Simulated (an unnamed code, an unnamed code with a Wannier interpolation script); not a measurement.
## GeS (puckered monolayer (GeS type)): what limits a Wannier interpolation of GW

How do the Wannier model and the GW settings move the interpolated bands of GeS (puckered monolayer (GeS type))?

Method: maximally localised Wannier functions, LDA, plane waves, PAW, in the unnamed code.

## (1) The starting structure

The cell holds 4 atoms: 2 Ge and 2 S. Cell: a = 3.968 Å, b = 3.706 Å, c = 28.000 Å, α = 90.0°, β = 90.0°, γ = 90.0°. Vacuum lies along c.

The structure was relaxed with LDA. The structure was generated from a model, not taken from a measurement. The runs that relaxed it are not among those shown. The default PAW set here is soft_2. Its files were made with PBE. The Coulomb interaction is cut off across the vacuum.

## (2) Wannier model on 20×24×1

Localised functions give a small Hamiltonian that interpolates between mesh points at no cost.

File input.yaml:

```yaml
crystal:
  lattice:
    - [3.9682029594, 0.0, 0.0]
    - [0.0, 3.7060340689, 0.0]
    - [0.0, 0.0, 28.0]
  atoms:
    - { symbol: Ge, position: [0.0913370232, 0.0, 0.5428536711] }
    - { symbol: S, position: [0.5086629768, 0.5, 0.54079276] }
    - { symbol: Ge, position: [0.5913370232, 0.5, 0.4571463289] }
    - { symbol: S, position: [0.0086629768, 0.0, 0.45920724] }
  periodic: [true, true, false]
kpoints:
  mp_grid: { grid: [10, 12, 1] }
hamiltonian:
  xc: lda
scf:
  occupations: { method: fixed }
  n_extra_bands: 201
output:
  wannier:
    kmesh: [20, 24, 1]
    projections:
      - { species: Ge, l: s, shell: 4 }
      - { species: Ge, l: p, shell: 4 }
      - { species: S, l: p, shell: 3 }
    minimise: true
    write_hr: true
    seedname: w
    conv_tol: 1.0e-07
    max_iter: 4000
    disentanglement:
      window: [-13.79, 2.99]
      frozen_window: [-13.79, -1.61]
      conv_tol: 1.0e-08
```

The run is started by

```
dft run input.yaml --threads 3 --pin off --max-ram 92160MiB --backend cuda --events-out ev --progress --plain --runs-dir out --devices 1 --max-vram 13GiB  # rebuilt from the run's record
```

Numbers of over 12 decimals in the logs are rounded to 6 here.

Output:

```text
scf.n_extra_bands = 201 over 20 filled bands (N_el = 40.0): the run solves 221 bands
GPUs: using 1 of 1 available (devices: 1).
Engine: dft, x86_64-unknown-linux-gnu
Pseudopotentials: kind: paw
Pseudopotential: Ge, paw, valence charge 14, recommended cutoff 420 eV (normal), Ge.paw
Pseudopotential: S, paw, valence charge 6, recommended cutoff 420 eV (normal), S.paw
Functional definition: SPW92
  exchange = slater_x
  correlation = pw_c
device memory: the entry about to start is reckoned to put 8.4 GiB on a device that reports 17.5 GiB free (of which the cap on the GPU budget leaves the run 13.0 GiB)
GPU FFT provider: cuFFT
GPU libraries: cuBLAS 13.8.2, cuFFT 12.4.0, cuSOLVER 12.3.4
Crystal: 4 atoms, lattice volume = 411.776 Å³
Basis set: ecut = 420 eV, 8013 PW (Γ)
Bands: 221, of which v1, the nominal top of the filled ones, is band 20 counted from 1 (19 counted from 0)
Symmetry: 4 space group operations
Space group: Pmn21 (ITA 31), of the structure as read, at distance tolerance 7.4e-5 Å
k-points: 42 of 120 (time reversal used)
Non-local potential: Ge, projectors of the file, l = 0: 2, l = 1: 2, l = 2: 3, l = 3: 1
Non-local potential: S, projectors of the file, l = 0: 2, l = 1: 2, l = 2: 2
PAW form: soft (Blöchl's): semilocal exchange-correlation on the pseudo side does not see the compensation charge
PAW frozen core: Ge, regenerated for the run's functional, and the local potential with it (the file was generated under x = pbe(κ = 0.804, μ = 0.219515), c = pbe(β = 0.066725))
PAW frozen core: S, regenerated for the run's functional, and the local potential with it (the file was generated under x = pbe(κ = 0.804, μ = 0.219515), c = pbe(β = 0.066725))
PAW one-centre angular grid: Ge, 590 points (default); XC on 64 Gauss nodes
PAW one-centre angular grid: S, 110 points (default); XC on 64 Gauss nodes
Initial density: superposition of atomic densities (neutral atoms: chi_scale 0, normalization atom), corrected by the library's trained network
Initial wavefunctions: pseudopotential atomic-orbital guess
GPU buffer pool allocated for 129600 grid points (all kernels)
GPU transforms: local potential and band sums: pruned to the plane-wave sphere, on 27×25×192
Functional: x = slater, c = lda
SCF iter   1: F=—  HF=-10171.241328 eV  |F-HF|=—  |Δ(HF+E_count)|=         —  Δρ=2.75e-3  dr2=6.26e-2  ethr=1.77e-3  ⟨swp⟩=5.0  Hψ=33177  notcnv=0  defer=8337
preconditioner: auto → Resta (q_TF=auto, 1.850 Å⁻¹)  ε∞=1.1  [insulator: Δε(μ)=1.144 eV  Ē_g=31.000 eV  n_scr=48 (ndim 8)  ℏωp=8.2 eV  f_vac=0.764  ε∞_Penn≈1.1  vacuum switching on, ρ_ref=7.0e-2 e/Å³]
SCF iter   2: F=—  HF=-10171.223512 eV  |F-HF|=—  |Δ(HF+E_count)|=   1.78e-2  Δρ=1.31e-3  dr2=1.07e-2  ethr=1.57e-4  ⟨swp⟩=2.0  Hψ=10789  notcnv=0  defer=8358
SCF iter   3: F=—  HF=-10171.220922 eV  |F-HF|=—  |Δ(HF+E_count)|=   2.59e-3  Δρ=5.98e-4  dr2=1.34e-3  ethr=2.68e-5  ⟨swp⟩=3.4  Hψ=2091  notcnv=0  defer=8357
SCF iter   4: F=—  HF=-10171.220914 eV  |F-HF|=—  |Δ(HF+E_count)|=   7.17e-6  Δρ=2.14e-4  dr2=1.86e-4  ethr=3.34e-6  ⟨swp⟩=2.3  Hψ=1529  notcnv=0  defer=8358
SCF iter   5: F=—  HF=-10171.220933 eV  |F-HF|=—  |Δ(HF+E_count)|=   1.89e-5  Δρ=6.31e-5  dr2=1.29e-5  ethr=4.65e-7  ⟨swp⟩=3.0  Hψ=1678  notcnv=0  defer=8353
SCF iter   6: F=—  HF=-10171.221013 eV  |F-HF|=—  |Δ(HF+E_count)|=   7.95e-5  Δρ=1.41e-5  dr2=7.01e-7  ethr=3.23e-8  ⟨swp⟩=2.4  Hψ=4840  notcnv=0  defer=8313
SCF iter   7: F=-10171.221014 eV  HF=-10171.221014 eV  |F-HF|=2.92e-8  |Δ(HF+E_count)|=   9.56e-7  Δρ=2.58e-6  dr2=2.64e-8  ethr=2.50e-10  ⟨swp⟩=24.6  Hψ=134093  notcnv=0
SCF 1 converged in 7 iterations: F = -10171.221014 eV  dr2 = 2.64e-8
[...]
device memory: the entry about to start is reckoned to put 7.3 GiB (of the 8.5 GiB reckoned in all, the device holds 1.2 GiB already) on a device that reports 15.9 GiB free (of which the cap on the GPU budget leaves the run 11.9 GiB)
NSCF: frozen V_eff on 42 k-points
[...]
device memory: the entry about to start is reckoned to put 9.5 GiB on a device that reports 13.2 GiB free (of which the cap on the GPU budget leaves the run 13.0 GiB)
NSCF: frozen V_eff on 145 k-points
the Wannier pass solved 145 of the 480 points of its mesh, and has the states at the others by symmetry: states obtained by the crystal's operations at points that were solved too leave a residual of 5.94e-13 eV (read by the count's bands and the next), within 1.67e-5 eV
SCF converged after 7 iterations
Free energy (F): -10171.221014 eV
Harris-Foulkes:  -10171.221014 eV  (|F-HF|=2.92e-8)
Internal energy: -10171.221014 eV  (E = F + TS)
E sigma→0 (E₀):  -10171.221014 eV
Fermi energy:    -4.676500 eV
--- Per-component energies (eV) ---
  E_band       = -799.390416
  E_kinetic    = 435.084488
  E_local      = -59569.500404  (includes V_loc(G=0)·N_el)
  E_nonlocal   = 893.630862
  E_hartree    = 29186.042195
  E_xc         = -342.593234
  E_vxc        = -304.921223  (∫ρ·V_xc dr)
  E_paw        = -5009.849898  (= ΣΔE_a)
  E_vpaw       = -625.761393  (= ΣTr[D̂ρ^β])
  E_aug_tail   = 0.000590  (compensation charges beyond the density's cutoff)
  E_ewald      = 24231.841338
  E_core_change = 4.123048  (= ΣΔE_core)
  E_smearing   = -0.000000  (= −TS)
  E_closure    = 0.000000  (closes the sum)
  Σ components = -10171.221014   (vs F -10171.221014, Δ=0.00e0)
--- Band table (eV; the first three rows and the last of 42) ---
  k-point 0: bands = [... 16 lower, -8.5773, -6.9970, -6.9678, -5.2908, -3.3013, -2.0599, -0.9275 (-0.9275°), -0.5475 (-0.5503°), ... 197 higher]
  k-point 1: bands = [... 16 lower, -8.5103, -7.1000, -6.6556, -5.3158, -3.2766, -1.8031 (-1.8031°), -1.0709 (-1.0709°), -0.5859 (-0.5871°), ... 197 higher]
  k-point 2: bands = [... 16 lower, -8.3261, -7.0636, -6.2131, -5.4170, -3.1802, -1.7027, -1.2402 (-1.2402°), -1.0585 (-1.0585°), ... 197 higher]
  k-point 41: bands = [... 16 lower, -9.0581, -9.0581, -6.7789, -6.7789, -1.2557, -1.2557, 0.5779, 0.5779, ... 197 higher]
  ° read free of the cell's end (the report's vacuum.weakly_bound_levels)
  °? not known for the slab's own: over its row's bound_up_to_ev there, or no deeper under its free states than its continued_xc_part_ev in size
Wannier search: line search 1 of at most 4000: gauge-dependent spread (as the search counts it) 6.0674475 Å², largest recent change 1.3e0 Å² and fall left 3.3e-3 Å² against conv_tol 1.0e-7 Å², 0 stops escaped
```

It took 52 s on 1 × NVIDIA H100 80GB HBM3 (shared by 6 runs) with 3 threads of AMD EPYC 7R13 (Zen 3), shared host; peak memory 3.1 GiB.

This step gave:

* gauge-invariant spread: 29.42 Å²
* diagonal spread: 0.1883 Å²
* off-diagonal spread: 3.084 Å²
* total spread: 32.69 Å²
* least projectability: 0.2825
* localisation steps: 33
* disentanglement steps: 535
* r.m.s. interpolation error: 3.31e-5 eV
* r.m.s. error near the gap: 4.52e-5 eV

Near the gap the model misses directly solved bands by 0.0 meV r.m.s. and by 0 meV at most in the window tested. This tests the starting bands, not the corrections carried with them.

## (3) Wannier model on 10×12×1

Edit input.yaml of step 2 so:

```diff
@@ -20,3 +20,3 @@
   wannier:
-    kmesh: [20, 24, 1]
+    kmesh: [10, 12, 1]
     projections:
```

Output:

```text
[...]
GPUs: using 1 of 1 available (devices: 1).
[...]
GPU FFT provider: cuFFT
GPU libraries: cuBLAS 13.8.2, cuFFT 12.4.0, cuSOLVER 12.3.4
Crystal: 4 atoms, lattice volume = 411.776 Å³
Basis set: ecut = 420 eV, 8013 PW (Γ)
Bands: 221, of which v1, the nominal top of the filled ones, is band 20 counted from 1 (19 counted from 0)
[... 1 set-up line as in the run before ...]
[...]
k-points: 42 of 120 (time reversal used)
[...]
GPU buffer pool allocated for 129600 grid points (all kernels)
[...]
SCF iter   1: F=—  HF=-10171.241328 eV  |F-HF|=—  |Δ(HF+E_count)|=         —  Δρ=2.75e-3  dr2=6.26e-2  ethr=1.77e-3  ⟨swp⟩=5.0  Hψ=33177  notcnv=0  defer=8337
[...]
SCF iter   7: F=-10171.221014 eV  HF=-10171.221014 eV  |F-HF|=2.92e-8  |Δ(HF+E_count)|=   9.56e-7  Δρ=2.58e-6  dr2=2.64e-8  ethr=2.50e-10  ⟨swp⟩=24.6  Hψ=134093  notcnv=0
SCF 1 converged in 7 iterations: F = -10171.221014 eV  dr2 = 2.64e-8
[...]
NSCF: frozen V_eff on 42 k-points
[...]
SCF converged after 7 iterations
Free energy (F): -10171.221014 eV
[...]
Internal energy: -10171.221014 eV  (E = F + TS)
E sigma→0 (E₀):  -10171.221014 eV
Fermi energy:    -4.676500 eV
[...]
--- Band table (eV; the first three rows and the last of 42) ---
  k-point 0: bands = [... 16 lower, -8.5773, -6.9970, -6.9678, -5.2908, -3.3013, -2.0599, -0.9275 (-0.9275°), -0.5475 (-0.5503°), ... 197 higher]
  k-point 1: bands = [... 16 lower, -8.5103, -7.1000, -6.6556, -5.3158, -3.2766, -1.8031 (-1.8031°), -1.0709 (-1.0709°), -0.5859 (-0.5871°), ... 197 higher]
  k-point 2: bands = [... 16 lower, -8.3261, -7.0636, -6.2131, -5.4170, -3.1802, -1.7027, -1.2402 (-1.2402°), -1.0585 (-1.0585°), ... 197 higher]
  k-point 41: bands = [... 16 lower, -9.0581, -9.0581, -6.7789, -6.7789, -1.2557, -1.2557, 0.5779, 0.5779, ... 197 higher]
  ° read free of the cell's end (the report's vacuum.weakly_bound_levels)
[...]
```

Wall time 33 s (1 × NVIDIA H100 80GB HBM3 (shared by 6 runs) with 3 threads); peak memory 1.5 GiB; 68 s of CPU time.

This step gave:

* gauge-invariant spread: 28.95 Å²
* diagonal spread: 0.1896 Å²
* off-diagonal spread: 3.183 Å²
* total spread: 32.32 Å²
* least projectability: 0.2825
* localisation steps: 28
* disentanglement steps: 177
* r.m.s. interpolation error: 4.74e-4 eV
* r.m.s. error near the gap: 7.60e-4 eV

Near the gap the model misses directly solved bands by 0.8 meV r.m.s. and by 4 meV at most in the window tested. This tests the starting bands, not the corrections carried with them.

Frozen up to 3.07 eV; above it the model need not follow the bands. Electronic bands along the path, in eV, zero at the valence-band top; v1 is the highest filled band, c1 the lowest empty one:

```
  point     v4     v3     v2     v1    c1    c2    c3    c4
      Γ  -3.90  -2.32  -2.29  -0.61  1.38  2.62  3.84  4.60
halfway  -3.14  -2.14  -1.07  -0.71  1.71  2.24  2.97  3.22
      X  -2.49  -2.49  -0.51  -0.51  1.84  1.84  2.43  2.43
halfway  -3.17  -3.17  -1.71  -1.71  3.00  3.00  3.87  3.87
      S  -4.38  -4.38  -2.10  -2.10  3.48  3.48  5.44  5.44
halfway  -3.35  -3.35  -1.86  -1.86  2.80  2.80  3.67  3.67
      Y  -2.60  -2.60  -0.93  -0.93  1.61  1.61  2.01  2.01
halfway  -3.38  -2.30  -1.07  -0.94  1.71  2.14  2.83  3.54
      Γ  -3.90  -2.32  -2.29  -0.61  1.38  2.62  3.84  4.60
```

The same for Kohn-Sham, solved directly:

```
point     v4     v3     v2     v1    c1    c2    c3    c4
    Γ  -3.90  -2.32  -2.29  -0.61  1.38  2.62  3.75  4.13
    X  -2.49  -2.49  -0.51  -0.51  1.84  1.84  2.43  2.43
    S  -4.38  -4.38  -2.10  -2.10  3.42  3.42  5.25  5.25
    Y  -2.60  -2.60  -0.93  -0.93  1.61  1.61  2.01  2.01
    Γ  -3.90  -2.32  -2.29  -0.61  1.38  2.62  3.75  4.13
```

## (4) A faulty Wannier input

Edit input.yaml of step 3 so:

```diff
@@ -29,3 +29,3 @@
     conv_tol: 1.0e-07
-    max_iter: 4000
+    max_iter: 3
     disentanglement:
```

Output:

```text
Error: invalid value for `output.wannier.max_iter`: must be ≥ 5; got 3
```

It took 0.14 s on 3 threads; peak memory 0.097 GiB.

The input was rejected at the start.

The program's message: “Error: invalid value for `output.wannier.max_iter`: must be ≥ 5; got 3”

The fault put into this input: too few iterations.

## (5) G0W0: 10×12×1 mesh, 669 empty bands, screening to 80 eV

G0W0 replaces the xc potential by the self-energy, built once from these orbitals. Only a window of levels is corrected, while the sums run over the empty bands that the input names.

This step: G0W0 on LDA, plane waves, PAW.

input.yaml, the sections that differ from step 4:

```yaml
scf:
  occupations: { method: fixed }
gw:
  n_empty_bands: 669
  ecut_chi: 80.0
  qp_bands: [v8, c5]
  screening: { model: contour_deformation }
# crystal, kpoints, hamiltonian: as in step 4
# output: removed
```

Output:

```text
GPUs: using 1 of 1 available (devices: 1).
[...]
GPU FFT provider: cuFFT
GPU libraries: cuBLAS 13.8.2, cuFFT 12.4.0, cuSOLVER 12.3.4
Crystal: 4 atoms, lattice volume = 411.776 Å³
Basis set: ecut = 420 eV, 8013 PW (Γ)
Bands: 24, of which v1, the nominal top of the filled ones, is band 20 counted from 1 (19 counted from 0)
[... 1 set-up line as in the run before ...]
[...]
k-points: 42 of 120 (time reversal used)
[...]
0    20     -5.2907   -17.3393     1.5224   -15.5356  0.7111    -5.5745    -5.5720  root
[...]
41    22     -1.2557    -7.1897    -4.1091   -11.9436  0.7184    -0.5931    -0.6110  root
    41    23      0.5780    -5.1213    -4.1374    -9.7567  0.7438     1.0844     1.0759  root
    41    24      0.5780    -5.1213    -4.1374    -9.7567  0.7438     1.0844     1.0759  root
    41    25      0.7636    -8.6329    -4.9388   -14.2400  0.6876     1.4511     1.4319  root
[key lines of the parts left out:]
SCF converged after 7 iterations
Free energy (F): -10171.221014 eV
Fermi energy:    -4.676508 eV
```

Elapsed: 16 min, on 1 × NVIDIA H100 80GB HBM3 (shared by 6 runs) with 3 threads; peak memory 5.9 GiB; 29 min of CPU time.

The G0W0 gap on the mesh is 1.887 eV.

## (6) G0W0: 10×12×1 mesh, 310 empty bands, screening to 48 eV, plasmon pole

Edit input.yaml of step 5 so:

```diff
@@ -18,5 +18,5 @@
 gw:
-  n_empty_bands: 669
-  ecut_chi: 80.0
+  n_empty_bands: 310
+  ecut_chi: 48
   qp_bands: [v8, c5]
-  screening: { model: contour_deformation }
+  screening: { model: godby_needs }
```

Output:

```text
GPUs: using 1 of 1 available (devices: 1).
[...]
GPU FFT provider: cuFFT
GPU libraries: cuBLAS 13.8.2, cuFFT 12.4.0, cuSOLVER 12.3.4
Crystal: 4 atoms, lattice volume = 411.776 Å³
Basis set: ecut = 420 eV, 8013 PW (Γ)
Bands: 24, of which v1, the nominal top of the filled ones, is band 20 counted from 1 (19 counted from 0)
[... 1 set-up line as in the run before ...]
[...]
k-points: 42 of 120 (time reversal used)
[...]
0    20     -5.2907   -17.3393     1.7678   -15.5356  0.7570    -5.3267    -5.3267  root
[...]
41    22     -1.2557    -7.1897    -3.8852   -11.9436  0.7753    -0.3773    -0.3871  root
    41    23      0.5780    -5.1213    -4.0014    -9.7567  0.7821     1.2176     1.2119  root
    41    24      0.5780    -5.1213    -4.0014    -9.7567  0.7821     1.2176     1.2119  root
    41    25      0.7636    -8.6329    -4.5553   -14.2400  0.7525     1.8358     1.8154  root
[key lines of the parts left out:]
SCF converged after 7 iterations
Free energy (F): -10171.221014 eV
Fermi energy:    -4.676508 eV
```

Elapsed: 12 min, on 1 × NVIDIA H100 80GB HBM3 (shared by 6 runs) with 3 threads; peak memory 4.9 GiB; 31 min of CPU time.

The G0W0 gap on the mesh is 1.778 eV.

## (7) Interpolated results

Times are wall times on 1 × NVIDIA H100 80GB HBM3 (shared by 6 runs) with 3 threads of AMD EPYC 7R13 (Zen 3), shared host, good to a factor of about two.

```
GW mesh  empty bands  cutoff (eV)            frequency  gap on mesh (eV)  gap over zone (eV)  direct gap (eV)  valence width (eV)  GW time
10×12×1          669           80  contour deformation             1.887               1.858            2.038               9.085   16 min
10×12×1          310           48         plasmon pole             1.778               1.747            1.962               9.248   12 min
```

## (8) Outcome

```json
{
  "10×12×1 mesh, 669 empty bands, screening to 80 eV": "1.86 eV",
  "10×12×1 mesh, 310 empty bands, screening to 48 eV, plasmon pole": "1.75 eV"
}
```

**Reading.** The largest change, −0.11 eV in the gap over the zone, comes with 10×12×1 mesh, 310 empty bands, screening to 48 eV, plasmon pole. The first run is a reference, not a converged one, and where a row moves several settings no single cause can be named. Coarser Wannier mesh (10×12×1): the miss near the gap goes from under 1 (the model on 20×24×1) to under 1 meV and the total spread from 32.7 to 32.3 Å². With 10×12×1 mesh, 310 empty bands, screening to 48 eV, plasmon pole the gap over the zone moves by −0.11 eV and that on the mesh by −0.11 eV. Gaps over the zone and on the mesh differ where an edge lies off the mesh, or where a GW run starts from another density: the starting gap over the zone is 1.159 eV, on the GW meshes it is 1.184 eV. The many-body steps are scalar-relativistic: spin-orbit coupling is not in them.

[Paths, hosts, dates, memory and timing lines, banners, echoed tables and standing remarks are left out of the program output.]

[Logs are printed without paths, hosts, clocks, repeated set-up lines and the standing remarks that a program may print on its own settings, such as how far it seeks lower states.]

[Runs of the session that timed out or met a known fault of the program may be left out.]

[Hosts, paths, dates, database ids (printed as entryN), source tags and the programs' standing remarks are cut or masked in the printed files.]
